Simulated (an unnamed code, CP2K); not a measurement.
# Random packing of Ta2O5 (77 atoms) in CP2K

How do the settings of CP2K change the result for random packing of Ta2O5 (77 atoms)? A plane-wave run serves as the yardstick.

Calculated with CP2K 2026.2; the method is named at each step.

**1. The starting structure**

The cell holds 77 atoms: 22 Ta and 55 O. Cell: a = 10.328 Å, b = 10.328 Å, c = 10.328 Å, α = 90.0°, β = 90.0°, γ = 90.0°. 77 atoms (22 Ta, 55 O) packed at random in a cube at 7.33 g/cm³ and pushed apart as soft spheres, cations and anions kept from their own kind; a start for melting by ab initio MD, not an equilibrated structure. Then every atom was moved at random, 0.03 Å r.m.s. a Cartesian component.

The yardstick, on the same geometry:

* method: Kohn-Sham DFT, PBE, PAW, plane waves (unnamed code); cutoff 420 eV, Γ point, fermi-dirac smearing of 0.05 eV; PAW set soft_2
* r.m.s. force component: 2.363 eV/Å
* longest force: 9.25 eV/Å
* pressure: -27.77 GPa
* SCF cycles: 14
* time: 17 s on 4 threads of Arm Neoverse V2, shared host
* CPU time: 62 s

**2. PBE, DZVP-MOLOPT-SR, 600/50 Ry, diagonalisation**

Method: Kohn-Sham DFT, PBE, GTH-PBE pseudopotentials, Gaussian and plane waves, DZVP-MOLOPT-SR-GTH, diagonalisation.

Input file input.inp:

```
&GLOBAL
  PROJECT cell
  RUN_TYPE ENERGY_FORCE
  PRINT_LEVEL LOW
&END GLOBAL
&FORCE_EVAL
  METHOD QS
  STRESS_TENSOR ANALYTICAL
  &DFT
    BASIS_SET_FILE_NAME BASIS_MOLOPT
    POTENTIAL_FILE_NAME GTH_POTENTIALS
    &MGRID
      CUTOFF 600
      REL_CUTOFF 50
      NGRIDS 5
    &END MGRID
    &QS
      EPS_DEFAULT 1.0E-12
    &END QS
    &SCF
      SCF_GUESS ATOMIC
      EPS_SCF 1.0E-06
      MAX_SCF 200
      ADDED_MOS 14
      &DIAGONALIZATION
        ALGORITHM STANDARD
      &END DIAGONALIZATION
      &SMEAR ON
        METHOD FERMI_DIRAC
        ELECTRONIC_TEMPERATURE [K] 580
      &END SMEAR
      &MIXING
        METHOD BROYDEN_MIXING
        ALPHA 0.3
        NBROYDEN 8
      &END MIXING
      &PRINT
        &RESTART OFF
        &END RESTART
      &END PRINT
    &END SCF
    &XC
      &XC_FUNCTIONAL PBE
      &END XC_FUNCTIONAL
    &END XC
    &PRINT
      &MULLIKEN ON
      &END MULLIKEN
      &HIRSHFELD ON
        SHAPE_FUNCTION DENSITY
      &END HIRSHFELD
      &MO ON
        EIGENVALUES T
        OCCUPATION_NUMBERS T
        MO_INDEX_RANGE 297 320
        &EACH
          QS_SCF 0
        &END EACH
        ADD_LAST NUMERIC
      &END MO
    &END PRINT
  &END DFT
  &SUBSYS
    &CELL
      A 10.32790 0.00000 0.00000
      B 0.00000 10.32790 0.00000
      C 0.00000 0.00000 10.32790
    &END CELL
    &COORD
      Ta 2.34526 7.90983 4.35435
      Ta 9.68798 9.78620 7.79250
      Ta 8.71127 3.08298 5.21166
      Ta 3.66661 10.00484 0.90751
      Ta 6.35300 9.46046 0.82427
      Ta 0.78523 9.81140 2.72553
      Ta 5.62519 5.04156 9.13658
      Ta 1.49011 2.10689 2.29042
      Ta 10.12454 4.24373 7.21146
      Ta 9.85519 1.00997 0.89873
      Ta 7.48959 7.51551 2.46093
      Ta 0.00950 7.93358 10.08902
      Ta 8.91845 9.10126 4.13405
      Ta 7.38693 6.90854 10.20014
      Ta 7.84580 2.65572 2.67730
      Ta 5.52501 1.14764 7.02080
      Ta 1.80191 9.00097 8.36498
      Ta 1.96767 2.41714 5.08164
      Ta 6.16534 2.29486 0.59561
      Ta 0.36416 6.83862 7.64802
      Ta 4.49047 1.26847 4.42540
      Ta 4.50369 5.80428 2.55698
      O 8.39875 0.38926 2.50369
      O 2.90761 4.97898 5.50766
      O 8.93921 6.58207 4.03356
      O 3.84756 8.63980 9.39271
      O 6.19405 3.09228 8.11990
      O 7.64254 9.76648 6.58269
      O 8.23671 2.67193 7.42958
      O 2.63702 7.65752 6.63196
      O 9.45612 5.84435 0.38781
      O 9.37980 4.27028 3.30761
      O 1.50343 9.50673 0.55151
      O 2.39917 0.41714 4.10276
      O 10.12052 3.52254 9.45271
      O 1.29677 5.22241 9.64233
      O 3.26248 3.70142 9.73725
      O 1.12708 6.88272 1.41678
      O 2.25892 5.94691 3.20495
      O 8.33699 0.77459 4.95564
      O 6.64208 0.64808 9.32899
      O 1.11004 4.43005 4.31717
      O 4.67668 3.96509 1.16871
      O 3.31825 6.21802 8.82302
      O 6.74009 5.35388 2.30911
      O 1.86398 3.38466 7.99989
      O 9.36131 3.54185 1.22861
      O 6.73173 6.31778 5.56188
      O 0.43326 6.29134 5.34169
      O 5.53338 9.00004 7.04993
      O 1.61921 1.45747 10.24569
      O 3.04952 0.74660 7.80304
      O 7.23356 4.30054 0.36189
      O 7.92036 5.21352 7.48039
      O 3.61125 1.97407 1.41719
      O 8.59880 9.32103 0.47601
[... 17 atom lines left out ...]
      O 1.20465 9.81006 6.14944
      O 4.39896 6.55223 4.70756
      O 6.59602 2.31965 5.00325
      O 9.63779 8.21388 2.05845
    &END COORD
    &KIND Ta
      BASIS_SET DZVP-MOLOPT-SR-GTH-q13
      POTENTIAL GTH-PBE-q13
    &END KIND
    &KIND O
      BASIS_SET DZVP-MOLOPT-SR-GTH-q6
      POTENTIAL GTH-PBE-q6
    &END KIND
  &END SUBSYS
  &PRINT
    &FORCES ON
    &END FORCES
    &STRESS_TENSOR ON
    &END STRESS_TENSOR
  &END PRINT
&END FORCE_EVAL
```

Started as:

```bash
> OMP_NUM_THREADS=1 mpirun -np 4 cp2k.psmp -i input.inp > output.txt
```

Numbers of over 12 decimals in the logs are rounded to 6 here.

The program printed:

```text
CP2K| version string:                                       CP2K version 2026.2
 CP2K| Input file name                                                 input.inp
 GLOBAL| Basis set file name                                        BASIS_MOLOPT
 GLOBAL| Potential file name                                      GTH_POTENTIALS
 GLOBAL| Run type                                                   ENERGY_FORCE
 GLOBAL| Total number of message passing processes                             4
 GLOBAL| Number of threads for this process                                    1
 TOTAL NUMBERS AND MAXIMUM NUMBERS
  Total number of            - Atomic kinds:                                   2
                             - Atoms:                                         77
                             - Shell sets:                                    77
                             - Shells:                                       451
                             - Primitive Cartesian functions:                407
                             - Cartesian basis functions:                   1452
                             - Spherical basis functions:                   1287
  Maximum angular momentum of- Orbital basis functions:                        3
                             - Local part of the GTH pseudopotential:          2
                             - Non-local part of the GTH pseudopotential:      4
 SCF PARAMETERS         Density guess:                                    ATOMIC
                        max_scf:                                             200
                        eps_scf:                                        1.00E-06
                        added MOs                                        14    0
                        Mixing method:                            BROYDEN_MIXING
                                                charge density mixing in g-space
                        Smear method:                                FERMI_DIRAC
                        Electronic temperature [K]:                        580.0
                        Electronic temperature [a.u.]:                  1.84E-03
                        Accuracy threshold:                             1.00E-10
 Extrapolation method: initial_guess
 Number of electrons:                                                        616
 Number of occupied orbitals:                                                308
 Number of molecular orbitals:                                               322
 Number of orbital functions:                                               1287
 Number of independent orbital functions:                                   1287
 SCF WAVEFUNCTION OPTIMIZATION
  Step     Update method      Convergence         Total energy    Change
     1 NoMix/Diag. 0.30E+00     1.99818434     -2159.1230627507 -2.16E+03
 *** the last MO => Add more MOs for proper smearing.                   ***
     2 Broy./Diag. 0.30E+00     1.97115680     -2103.8779413448  5.52E+01
 *** the last MO => Add more MOs for proper smearing.                   ***
     3 Broy./Diag. 0.30E+00     1.86164970     -2227.4768847998 -1.24E+02
 *** the last MO => Add more MOs for proper smearing.                   ***
     4 Broy./Diag. 0.30E+00     1.46401903     -2174.6544142863  5.28E+01
[...]
*** the last MO => Add more MOs for proper smearing.                   ***
   105 Broy./Diag. 0.30E+00     0.00000106     -2159.0881295134  4.89E-07
 *** the last MO => Add more MOs for proper smearing.                   ***
   106 Broy./Diag. 0.30E+00     0.00000064     -2159.0881301576 -6.44E-07
  *** SCF run converged in   106 steps ***
  Electronic density on regular grids:       -616.0000000000        0.0000000000
  Core density on regular grids:              615.9999999996       -0.0000000004
  Total charge density on r-space grids:       -0.0000000004
  Total charge density g-space grids:          -0.0000000004
  Overlap energy of the core charge distribution:               3.49923e-08
  Self energy of the core charge distribution:              -4190.902182
  Core Hamiltonian energy:                                   1032.009276
  Hartree energy:                                            1333.976578
  Exchange-correlation energy:                               -334.148947
  Electronic entropic energy:                                  -0.022855
  Fermi energy:                                                 0.185942
  Total energy:                                             -2159.088130
  Total energy (extrapolated to T->0):                      -2159.076703
 MO| EIGENVALUES AND OCCUPATION NUMBERS
 MO|
 MO|  Index      Eigenvalue [a.u.]        Eigenvalue [eV]             Occupation
 MO|    297               0.174692               4.753605               1.995635
 MO|    298               0.175793               4.783581               1.992063
 MO|    299               0.177805               4.838319               1.976456
[...]
MO|    319               0.195444               5.318310               0.011267
 MO|    320               0.196962               5.359608               0.004947
 MO| Sum:                                                             616.000000
 MO| E(Fermi):            0.185942 a.u.          5.059744 eV
 !-----------------------------------------------------------------------------!
                     Mulliken Population Analysis
 #  Atom  Element  Kind  Atomic population                           Net charge
       1     Ta       1         11.901867                              1.098133
       2     Ta       1         12.070565                              0.929435
       3     Ta       1         12.213541                              0.786459
[...]
76     O        2          6.449439                             -0.449439
      77     O        2          6.418054                             -0.418054
 # Total charge                            616.000000                 -0.000000
 !-----------------------------------------------------------------------------!
 !-----------------------------------------------------------------------------!
                           Hirshfeld Charges
  #Atom  Element  Kind  Ref Charge     Population                    Net charge
      1       Ta     1      13.000         12.323                         0.677
      2       Ta     1      13.000         12.447                         0.553
      3       Ta     1      13.000         12.519                         0.481
[...]
76       O      2       6.000          6.232                        -0.232
     77       O      2       6.000          6.206                        -0.206
  Total Charge                                                            0.000
 !-----------------------------------------------------------------------------!
 ENERGY| Total FORCE_EVAL ( QS ) energy [hartree]          -2159.088130
 FORCES| Atomic forces [hartree/bohr]
 FORCES|   Atom     x               y               z               |f|
 FORCES|      1  7.34379509E-02 -5.94008469E-02  5.46786127E-02   1.09139104E-01
 FORCES|      2 -6.43912639E-02  2.62969906E-02 -8.87773670E-02   1.12779375E-01
 FORCES|      3 -5.63471883E-02 -4.23368456E-02  2.45926789E-03   7.05227773E-02
[...]
FORCES|     76 -2.14923724E-02 -2.06572545E-02  1.12046628E-03   2.98311864E-02
 FORCES|     77 -5.30015560E-03  3.08006189E-02  6.72488239E-02   7.41564164E-02
 FORCES| Sum    -4.26499228E-03  1.90911183E-03  2.67961784E-03
 FORCES| Total atomic force                                       5.38657766E-03
 STRESS| Analytical stress tensor [bar]
 STRESS|                        x                   y                   z
 STRESS|      x       -2.67969664087E+05  -7.43939203776E+03   3.43114284285E+04
 STRESS|      y       -7.43939203776E+03  -3.09826116185E+05   3.00627237622E+04
 STRESS|      z        3.43114284285E+04   3.00627237622E+04  -2.77487894950E+05
 STRESS| 1/3 Trace                                            -2.85094558407E+05
```

Banners, paths, timers and routine set-up lines are dropped from the logs unmarked, and long logs keep their key lines alone; longer cuts are marked.

Against the reference:

| Item | Value |
| --- | --- |
| r.m.s. force component | 2.37 eV/Å |
| r.m.s. difference of force components | 46.3 meV/Å |
| longest difference of force vectors | 153.7 meV/Å |
| force difference over r.m.s. force | 1.96 % |
| slope of forces against the reference's | 1.003 |
| correlation of force components | 0.9998 |
| pressure | -28.51 GPa |
| pressure difference | -0.7429 GPa |

Length of the force difference by element (eV/Å):

```csv
element,atoms,mean,most
O,55,0.07,0.15
Ta,22,0.083,0.15
```

The surroundings of Ta6, whose charge lies farthest from its element's mean, nearest first, numbered as they follow in the input and with coordinates relative to it.

```csv
atom,x,y,z,distance (Å),bonds,Hirshfeld charge (e),Fx,Fy,Fz (eV/Å)
Ta6,0.00,0.00,0.00,0.00,3,0.22,1.68,-2.63,-0.86
O77,-1.48,-1.60,-0.67,2.27,4,-0.21,-0.27,1.58,3.46
O33,0.72,-0.30,-2.17,2.31,5,-0.25,-1.12,-2.02,0.08
O34,1.61,0.93,1.38,2.32,4,-0.23,-1.71,4.44,-0.42
Ta10,-1.26,1.53,-1.83,2.69,6,0.40,-1.35,0.91,-4.80
Ta13,-2.19,-0.71,1.41,2.70,6,0.48,-1.60,0.66,3.93
Ta8,0.70,2.62,-0.44,2.75,4,0.35,5.63,5.73,-2.76
O23,-2.71,0.91,-0.22,2.87,3,-0.25,2.03,1.84,-0.76
Ta1,1.56,-1.90,1.63,2.95,6,0.68,3.78,-3.05,2.81
O67,2.93,-0.54,0.34,3.00,2,-0.24,-2.91,-1.01,-2.97
```

Forces lie 2.0 % from the reference's; the SCF took 106 steps.

**3. RPBE, PBE potentials, DZVP-MOLOPT-SR, 600/50 Ry, diagonalisation**

Method: Kohn-Sham DFT, RPBE, GTH-PBE pseudopotentials, Gaussian and plane waves, DZVP-MOLOPT-SR-GTH, diagonalisation.

input.inp: that of step 2 with these lines changed.

```diff
@@ -42,3 +42,7 @@
     &XC
-      &XC_FUNCTIONAL PBE
+      &XC_FUNCTIONAL
+        &GGA_X_RPBE
+        &END GGA_X_RPBE
+        &GGA_C_PBE
+        &END GGA_C_PBE
       &END XC_FUNCTIONAL
```

The program printed:

```text
CP2K| version string:                                       CP2K version 2026.2
 CP2K| Input file name                                                 input.inp
 GLOBAL| Basis set file name                                        BASIS_MOLOPT
 GLOBAL| Potential file name                                      GTH_POTENTIALS
 GLOBAL| Run type                                                   ENERGY_FORCE
 GLOBAL| Total number of message passing processes                             4
 GLOBAL| Number of threads for this process                                    1
 TOTAL NUMBERS AND MAXIMUM NUMBERS
  Total number of            - Atomic kinds:                                   2
                             - Atoms:                                         77
[... lines left out ...]
                        Smear method:                                FERMI_DIRAC
[... lines left out ...]
 Number of electrons:                                                        616
[... lines left out ...]
  Step     Update method      Convergence         Total energy    Change
[... lines left out ...]
  *** SCF run converged in   110 steps ***
[... lines left out ...]
  Fermi energy:                                                 0.189622
  Total energy:                                             -2160.424932
  Total energy (extrapolated to T->0):                      -2160.413471
[... lines left out ...]
 MO| E(Fermi):            0.189622 a.u.          5.159876 eV
[... lines left out ...]
 !-----------------------------------------------------------------------------!
 !-----------------------------------------------------------------------------!
                           Hirshfeld Charges
  #Atom  Element  Kind  Ref Charge     Population                    Net charge
      1       Ta     1      13.000         12.305                         0.695
      2       Ta     1      13.000         12.431                         0.569
      3       Ta     1      13.000         12.505                         0.495
[...]
76       O      2       6.000          6.240                        -0.240
     77       O      2       6.000          6.213                        -0.213
  Total Charge                                                            0.000
 !-----------------------------------------------------------------------------!
 ENERGY| Total FORCE_EVAL ( QS ) energy [hartree]          -2160.424932
 FORCES| Atomic forces [hartree/bohr]
 FORCES|   Atom     x               y               z               |f|
 FORCES|      1  7.23579536E-02 -5.92349422E-02  5.40664046E-02   1.08016795E-01
 FORCES|      2 -6.37958531E-02  2.60930866E-02 -8.80287857E-02   1.11802626E-01
 FORCES|      3 -5.48427689E-02 -4.09316469E-02  2.99014840E-03   6.84986862E-02
[...]
FORCES|     76 -2.35518699E-02 -1.97517199E-02  1.30982591E-03   3.07658359E-02
 FORCES|     77 -6.13177274E-03  2.88704888E-02  6.96036748E-02   7.56027467E-02
 FORCES| Sum    -1.05244381E-02  8.93316439E-03  9.35476543E-03
 FORCES| Total atomic force                                       1.66756367E-02
 STRESS| Analytical stress tensor [bar]
 STRESS|                        x                   y                   z
 STRESS|      x       -2.38323881720E+05  -7.55990611733E+03   3.43460116728E+04
 STRESS|      y       -7.55990611733E+03  -2.78898929034E+05   2.96151549432E+04
 STRESS|      z        3.43460116728E+04   2.96151549432E+04  -2.48025890722E+05
 STRESS| 1/3 Trace                                            -2.55082900492E+05
```

Against the reference:

- r.m.s. force component: 2.377 eV/Å
- r.m.s. difference of force components: 98.72 meV/Å
- longest difference of force vectors: 329.8 meV/Å
- force difference over r.m.s. force: 4.178 %
- slope of forces against the reference's: 1.005
- correlation of force components: 0.9991
- pressure: -25.51 GPa
- pressure difference: 2.258 GPa

Against the first run (2.0 %), the force difference from the reference is 4.2 %; the model has changed, so this is no error of the program alone.

The forces add up to 0.86 eV/Å instead of zero, usually a sign of too coarse a grid.

(Continued in part 2 of 2.)

[Also dropped from logs without a mark: logging warnings of Python, and SIESTA's first energy breakdown and zero terms.]

[Logs are printed without paths, hosts, clocks, repeated set-up lines and the standing remarks that a program may print on its own settings, such as how far it seeks lower states.]

[Hosts, paths, dates, database ids (printed as entryN), source tags and the programs' standing remarks are cut or masked in the printed files.]
